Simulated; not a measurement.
# A ladder of settings on H-capped CdS nanowire along [112] (50 atoms), part 3 of 3

One fixed geometry of H-capped CdS nanowire along [112] (50 atoms) is solved on a ladder of settings. A setting counts as converged where the r.m.s. difference of forces stays under 1 % of the r.m.s. force.

Kohn-Sham DFT, PBE, PAW (set soft_2), plane waves.

The cell: 15 Cd, 13 S and 22 H. Caps of real hydrogen don't mimic the fractional bonds of a polar compound. Beside vacuum, support functions can miss their usual error bounds without a warning.

So far. Step 9 (Support functions medium): Forces differ from the reference by 1.5 meV/Å r.m.s., 0.30 % of their size, within a tolerance of 1 %; the energy by -1.9 meV/atom. It took 90 s and 34 cycles; the reference's time can't be set against it, since the two runs asked for unlike analyses. Step 10 (Own harder PAW set (800 eV)): Forces differ from the reference by 3.8 meV/Å r.m.s., 0.78 % of their size.

### 12. The reference in detail

With the settings judged, the reference run is read for its physics.

Length of the force by element:

| element | coordination | atoms | mean length of the force (eV/Å) | spread | least | most |
| --- | --- | --- | --- | --- | --- | --- |
| Cd | all | 15 | 0.729 | 0.379 | 0.237 | 1.67 |
| H | all | 22 | 0.730 | 0.499 | 0.0568 | 1.93 |
| S | all | 13 | 0.722 | 0.316 | 0.249 | 1.26 |

Löwdin charges by element (they lack the spilled electrons, 0.074 e an atom on average):

```
element  coordination  atoms  mean charge (e)  spread   least    most
     Cd           all     15             1.24  0.0196    1.21    1.27
      H           all     22           -0.188   0.267  -0.479   0.207
      S           all     13           -0.830   0.221   -1.08  -0.621
```

By region:

| region | atoms | mean length of the force (eV/Å) |
| --- | --- | --- |
| wire | 28 | 0.726 |
| hydrogen | 22 | 0.73 |

States in the cell by windows of 1 eV, zero at the Fermi level; the larger projections on atomic orbitals stand beside the total:

```csv
from (eV),to (eV),total,wire,Cd d,S p,H s,hydrogen,Cd s
-14,-13,9.4,8.7,0.5,0.0,0.6,0.6,0.7
-13,-12,6.0,6.0,0.5,0.0,0.0,0.0,0.5
-12,-11,0.6,0.6,0.1,0.0,0.0,0.0,0.0
-11,-10,0.0,0.0,0.0,0.0,0.0,0.0,0.0
-10,-9,22.8,22.1,20.6,1.3,0.7,0.7,0.1
-9,-8,62.7,61.7,58.8,2.5,0.9,0.9,0.2
-8,-7,59.4,57.6,53.0,3.5,1.7,1.7,0.7
-7,-6,16.8,15.2,9.2,4.1,1.4,1.4,1.3
-6,-5,10.3,8.3,1.2,5.0,1.8,1.8,1.6
-5,-4,15.5,13.6,0.9,8.9,1.6,1.6,3.2
-4,-3,19.4,17.0,1.4,13.8,1.9,1.9,1.4
-3,-2,17.2,15.0,1.1,13.0,1.5,1.5,0.7
-2,-1,14.0,10.1,0.9,8.5,3.4,3.4,0.6
-1,0,16.3,6.4,1.0,4.4,9.1,9.1,0.8
0,1,3.7,1.0,0.2,0.6,2.4,2.4,0.2
1,2,3.4,2.0,0.0,0.5,0.7,0.7,1.0
2,3,11.9,5.4,0.0,2.0,2.3,2.3,2.7
3,4,18.7,6.9,0.0,2.6,2.7,2.7,3.7
4,5,24.2,5.6,0.1,2.4,2.7,2.7,2.9
```

The curve was stored every 0.100 eV, coarse against its broadening of 0.08 eV, so these counts are rough.

Between -26 and -14 eV lie 10 more states.

The stored curve holds about 280 of the 400 electrons; the rest, give or take the few that broadening carries across the Fermi level, lie in deeper levels below its range.

The levels nearest the highest filled one (over half full), pooled over k-points and spins:

```
level less the highest filled one (eV)  occupation
                                -0.170           2
                                -0.134           2
                               -0.0931           2
                               -0.0409        2.00
                               -0.0189        2.00
                                     0        1.98
                                0.0885       0.815
                                0.0897        0.79
                                 0.121       0.248
                                 0.128       0.175
                                 0.256           0
                                  1.25           0
```

Valence density in the cb plane at fractional x = 0.401, with atoms of Cd and S and H within 0.2 Å of it. It is the smooth field of the valence electrons, not physical close to the nuclei.

Ten steps, logarithmic in the rise over the least value, from '_' (0 e/Å³) to '@' (16 e/Å³), each cell a mean:
```
________________________________________
________________________________________
________________________________________
________________________________________
________________________________________
______________________..::==--..________
____________....__....--======--..______
______..--**####++::::====--====::..____
______..==%%@@@@##--..::::::::::..______
______....--====--..____________________
........--======--::..________________..
%%**==::--==----==--..__________..::++##
@@%%++::..::::::....____________..--**@@
==--::..__________________________..::--
--==--::________________..........::--==
--==--::..__________..==##%%%%++::--====
::....______________::++%%@@%%++::....::
______________________::--==--::..______
______________________..::--::..________
________________________________________
________________________________________
________________________________________
________________________________________
________________________________________
```
Columns run along c (7.1 Å), rows up along b (20.6 Å). Atoms in or near the plane, at fractional coordinates: Cd at (0.67, 0.32), S at (0.00, 0.37), Cd at (0.00, 0.49), S at (0.33, 0.53), Cd at (0.33, 0.65), S at (0.67, 0.69), H at (0.67, 0.24), H at (0.67, 0.76).

Electrostatic potential energy in the cb plane at fractional x = 0.401, with atoms of Cd and S and H within 0.2 Å of it. With pseudopotentials it is smooth inside the atoms' cores, unlike the true potential.

Values in eV, 13 rows by 16 columns, each cell a mean:
```
  3   3   3   3   3   3   3   3   3   3   3   3   3   3   3   3
  2   2   2   2   2   2   2   2   2   2   2   2   2   2   2   2
  2   2   2   2   2   1   1   1   1  -1  -5  -4   0   1   1   1
  1   1   1   0  -3  -4  -3  -1  -3 -16 -29 -27 -12  -2   1   1
  1   0  -2 -13 -27 -31 -26 -14  -5 -12 -18 -17  -9  -1   0   0
 -2  -1   0  -5 -17 -21 -17  -5   0   1   1   1   1   0  -1  -2
-29 -22  -9  -6 -17 -19 -17  -5   1   1   1   1   0  -4 -17 -28
-19 -11  -2   2   2   2   2   2   1   1   0   0   1   0  -6 -17
-22 -18  -3   2   2   2   2   1  -6 -19 -26 -25 -16  -4 -10 -22
  3   3   3   3   3   3   3   3   1  -4 -19 -18  -3   2   3   3
  4   4   4   4   4   4   4   4   4   4   3   3   4   4   4   4
  4   4   4   4   4   4   4   4   4   4   4   4   4   4   4   4
  3   3   3   3   3   3   3   3   3   3   3   3   3   3   3   3
```
Columns run along c (7.1 Å; values clipped at the 3rd and 97th percentile), rows up along b (20.6 Å). Atoms in or near the plane, at fractional coordinates: Cd at (0.67, 0.32), S at (0.00, 0.37), Cd at (0.00, 0.49), S at (0.33, 0.53), Cd at (0.33, 0.65), S at (0.67, 0.69), H at (0.67, 0.24), H at (0.67, 0.76).

Mean Löwdin charges: Cd +1.24, H -0.19, S -0.83 e (they miss 0.92 % of the electrons, so they add up to more than the cell's charge). Within 0.4 eV of the Fermi level the largest share is H s (70 % of the projected weight).

### 13. Local order

These statistics describe the geometry on which the runs were made.

Normalised to the volume that the atoms fill. g(r), total and by pair (bins of 0.2 Å):

```
r (Å)  total   H-H  H-Cd   H-S  Cd-Cd   Cd-S    S-S
 1.30   1.87  2.19  0.00  6.30   0.00   0.00   0.00
 1.50   0.00  0.00  0.00  0.00   0.00   0.00   0.00
 1.70   1.96  0.00  7.38  0.00   0.00   0.00   0.00
 1.90   0.00  0.00  0.00  0.00   0.00   0.00   0.00
 2.10   0.00  0.00  0.00  0.00   0.00   0.00   0.00
 2.30   0.00  0.00  0.00  0.00   0.00   0.00   0.00
 2.50   2.66  0.00  0.00  0.00   0.00  16.95   0.00
 2.70   0.15  0.76  0.00  0.00   0.00   0.00   0.00
 2.90   0.22  0.24  0.67  0.00   0.00   0.00   0.00
 3.10   0.15  0.00  0.56  0.00   0.00   0.00   0.00
 3.30   0.81  1.03  2.31  0.00   0.00   0.00   0.00
 3.50   1.15  0.00  0.00  5.00   0.00   0.00   0.00
 3.70   0.13  0.68  0.00  0.00   0.00   0.00   0.00
 3.90   0.43  2.24  0.00  0.00   0.00   0.00   0.00
 4.10   3.17  3.17  0.00  0.75  14.45   0.00  15.95
 4.30   0.72  0.20  0.61  2.29   0.00   0.00   0.00
 4.50   1.05  0.58  3.56  0.00   0.00   0.00   0.00
 4.70   0.33  0.17  0.00  0.00   0.00   1.89   0.00
 4.90   1.33  0.32  0.00  0.14   0.00   7.90   0.00
 5.10   0.16  0.15  0.39  0.12   0.00   0.00   0.00
 5.30   0.69  0.00  0.62  2.32   0.00   0.00   0.00
 5.50   0.39  0.00  1.19  0.33   0.00   0.00   0.00
 5.70   0.30  0.06  0.67  0.00   0.87   0.00   0.50
 5.90   0.52  0.72  0.20  0.00   1.83   0.00   2.44
 6.10   0.21  0.21  0.62  0.00   0.00   0.00   0.00
 6.30   1.14  0.39  0.00  1.42   0.00   4.71   0.00
 6.50   0.23  0.27  0.54  0.15   0.00   0.00   0.00
 6.70   0.67  0.17  0.70  1.98   0.00   0.00   0.00
```

Bonds by pair of elements; cutoffs follow the first minimum of g(r), held within bounds set by covalent radii, and pairs that aren't listed don't count as bonded:

```
pair A-B  cutoff (Å)  bonds  mean length (Å)  spread (Å)  shortest (Å)  B about A  A about B
    H-Cd        2.12     15             1.69       0.026          1.65      0.682          1
     H-S         1.7      7             1.35       0.017          1.32      0.318      0.538
    Cd-S        2.98     45             2.52       0.027          2.47          3       3.46
```

How many atoms have how many bonded neighbours:

```
element  mean   1   4
     Cd     4   0  15
      H     1  22   0
      S     4   0  13
```

By these cutoffs all Cd atoms have 4, all H atoms have 1 and all S atoms have 4 bonded neighbours.

Local excerpt of 10 atoms (numbers count through the whole input) about H48, whose charge lies farthest from its element's mean; x, y, z are measured from there.

```
atom      x      y      z  distance (Å)  bonds  Löwdin charge (e)     Fx     Fy  Fz (eV/Å)
 H48   0.00   0.00   0.00          0.00      1               0.21   0.71  -0.26       0.52
 S27  -1.06   0.44  -0.65          1.32      4              -0.63  -1.25   0.21       0.00
Cd28  -1.10   2.96  -0.61          3.22      4               1.22   1.32   0.04      -1.02
Cd26  -1.08  -0.37  -3.01          3.22      4               1.23   0.88  -0.26      -0.46
Cd22  -3.16  -0.39   0.56          3.24      4               1.27   0.26  -0.86       0.26
 H47   0.31   0.14   3.31          3.32      1              -0.47   0.54   0.25      -0.31
 H42   0.28  -3.19   0.92          3.33      1              -0.39   0.41   0.16      -0.25
 H50  -1.11   3.53   0.95          3.82      1              -0.27  -0.34   0.51       1.83
 H49   0.31   3.52  -1.48          3.83      1              -0.40  -0.01   0.12      -0.01
 H47   0.31   0.14  -3.82          3.84      1              -0.47   0.54   0.25      -0.31
```

The column of bonds counts only the pairs H-Cd within 2.12 Å, H-S within 1.70 Å, Cd-S within 2.98 Å; other neighbours, such as metal atoms beside each other in a compound, aren't counted, and periodic images can show an atom twice.

### 14. What came out

| Item | Value |
| --- | --- |
| free energy per atom | -2717.7471 eV/atom |
| r.m.s. force component | 0.4858 eV/Å |
| wall time of the 9 DFT runs | 8.7 min |

In words: Tightening the reference moves its forces by 0.25 % with a cutoff of 600 eV and 4.0e-4 % with the preset high at the same cutoff, within the tolerance. No finished run tests a denser k-mesh on its own, so convergence there is open, and in a cell without a clear gap sampling can be the largest error. Of the other numerical variants, support functions medium (0.30 %) stays within 1 % of the reference; Γ point alone (12 %) and cutoff 200 eV (39 %) lie over 1 %. Among the changes of functional, dispersion, potentials or spin set against this reference, functional BLYP moves the forces most, by 90 meV/Å r.m.s. (18 %). At 50 atoms the run with support functions medium takes roughly 2.5 times the time of plane waves (whose run also made extra analyses, so the like-for-like ratio is larger), in 34 SCF cycles against 26. Differences between support functions and plane waves include what basis error the plane-wave run still has.

4 levels are partly filled by over 2 % (on the run's k-points), and the list of levels jumps by 1.00 eV between +0.26 and +1.25 eV: the Fermi level sits among few, sparse states, as at a band edge, among defect levels or in a metal whose levels bunch into shells on a coarse mesh. By these cutoffs all Cd atoms have 4, all H atoms have 1 and all S atoms have 4 bonded neighbours.

**Limits.** The geometry was built by rule and isn't relaxed at this level: its force components are 0.49 eV/Å r.m.s.

Measured cost of this study's runs, whether or not they are used above (Cd15H22S13, 50 atoms), all on 8 threads of Intel Xeon 6975P-C (Granite Rapids), shared host:

| run | level | k-mesh | cutoff | runs | wall time |
| --- | --- | --- | --- | --- | --- |
| SCF and DOS | PBE | 1×1×2 | 420 eV | 2 | 35 to 36 s each |
| SCF and DOS (altered settings) | PBE | 1×1×1 | 420 eV | 1 | 20 s |
| SCF and DOS | BLYP | 1×1×2 | 420 eV | 1 | 36 s |
| SCF and DOS (altered settings) | PBE | 1×1×2 | 200 eV | 1 | 15 s |
| SCF and DOS | r2SCAN | 1×1×2 | 500 eV | 1 | 95 s |
| SCF and DOS | PBE | 1×1×2 | 600 eV | 1 | 65 s |
| SCF | PBE, medium-accuracy support functions | 1×1×2 | 420 eV | 1 | 90 s |
| SCF and DOS | PBE | 1×1×2 | 800 eV | 1 | 2.2 min |

[Logs are printed without paths, hosts, clocks, repeated set-up lines and the standing remarks that a program may print on its own settings, such as how far it seeks lower states.]

[Hosts, paths, dates, database ids (printed as entryN), source tags and the programs' standing remarks are cut or masked in the printed files.]
